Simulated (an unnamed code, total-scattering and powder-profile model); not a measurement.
## A powder scan of Fe2Co3O2

Simulated profile: kinematic lines, pseudo-Voigt shape with a Gaussian part from the instrument and a Lorentzian part 0.9λ/(D cos θ) + 4ε tan θ from the sample; no absorption or asymmetry.

Set-up: Cu Kα1 X-rays, λ = 1.5406 Å; 10° to 80° in steps of 0.01°; instrument width H² = U tan²θ + V tan θ + W with U = 0.0145, V = -0.0062, W = 0.0089 deg²; strongest peak 10000 counts, Poisson noise, background 1 % of it at low angle. The phase is pure Fe2Co3O2. The structure is made up (other elements in a known structure type) and was relaxed with DFT (PBEsol) in that symmetry; it need not be stable. Peaks picked from the smoothed scan:

```
2θ (°)  height  FWHM (°)
22.247    40.2     0.215
24.407    93.9     0.226
26.391     4.4     0.204
36.244    23.5     0.247
39.047    15.1     0.257
42.943    60.1     0.257
44.181    18.9     0.237
45.391   100.0     0.274
46.589     3.2     0.179
50.011    25.0     0.281
54.332    70.2     0.296
57.402     3.7     0.323
60.423    17.9     0.318
63.328     3.7     0.323
65.200     2.3     0.323
67.067     3.2     0.334
70.749     2.4     0.367
72.521     1.7     0.340
75.199     4.9     0.322
76.949    16.2     0.384
78.718     2.2     0.316
```

Picked widths are read at half the prominence, so those of peaks with close neighbours or at the end of the range are artefacts.

**Task.** Index the well-separated peaks and refine the cell.

On hexagonal axes (1/d² = 4(h² + hk + k²)/(3a²) + l²/c²) the peaks free of neighbours at other d are 22.247° = 101, 24.407° = 003, 26.391° = 012, 36.244° = 110, 39.047° = 104, 42.943° = 021, 44.181° = 113, 45.391° = 202, 50.011° = 006, 54.332° = 024, 57.402° = 211, 60.423° = 205, 65.200° = 300, 67.067° = 214, 70.749° = 303, 75.199° = 027, 76.949° = 220, 78.718° = 009. Least squares on the picked positions gives a = 4.9526 Å, c = 10.9322 Å, r.m.s. 0.0071° in 2θ. The other picked peaks are weak, overlap or lie at the end of the range, and are left out of the fit.

The simulation used a = 4.9526 Å, c = 10.9324 Å in R-3m, with crystallites of 60 nm and microstrain 0.001; 24 lines above 0.2 % of the strongest lie in the range and 21 maxima were picked. The fitted edges miss the true ones by up to 0.0002 Å.

All indices obey -h+k+l=3n, so the lattice is rhombohedrally centred (R). The space group sets no further condition on zones or rows. Absences alone leave R3, R-3, R32, R3m and R-3m; intensities must choose among them.

The run (unnamed code, cell relaxation, PBEsol, spin-polarised, Fe2Co3O2, 7 atoms, k-mesh 8×8×8, cutoff 420 eV) took 3.2 min on 4 threads of Arm Neoverse V2, shared host.

[Logs are printed without paths, hosts, clocks, repeated set-up lines and the standing remarks that a program may print on its own settings, such as how far it seeks lower states.]

[A formula made up here can match a known compound.]
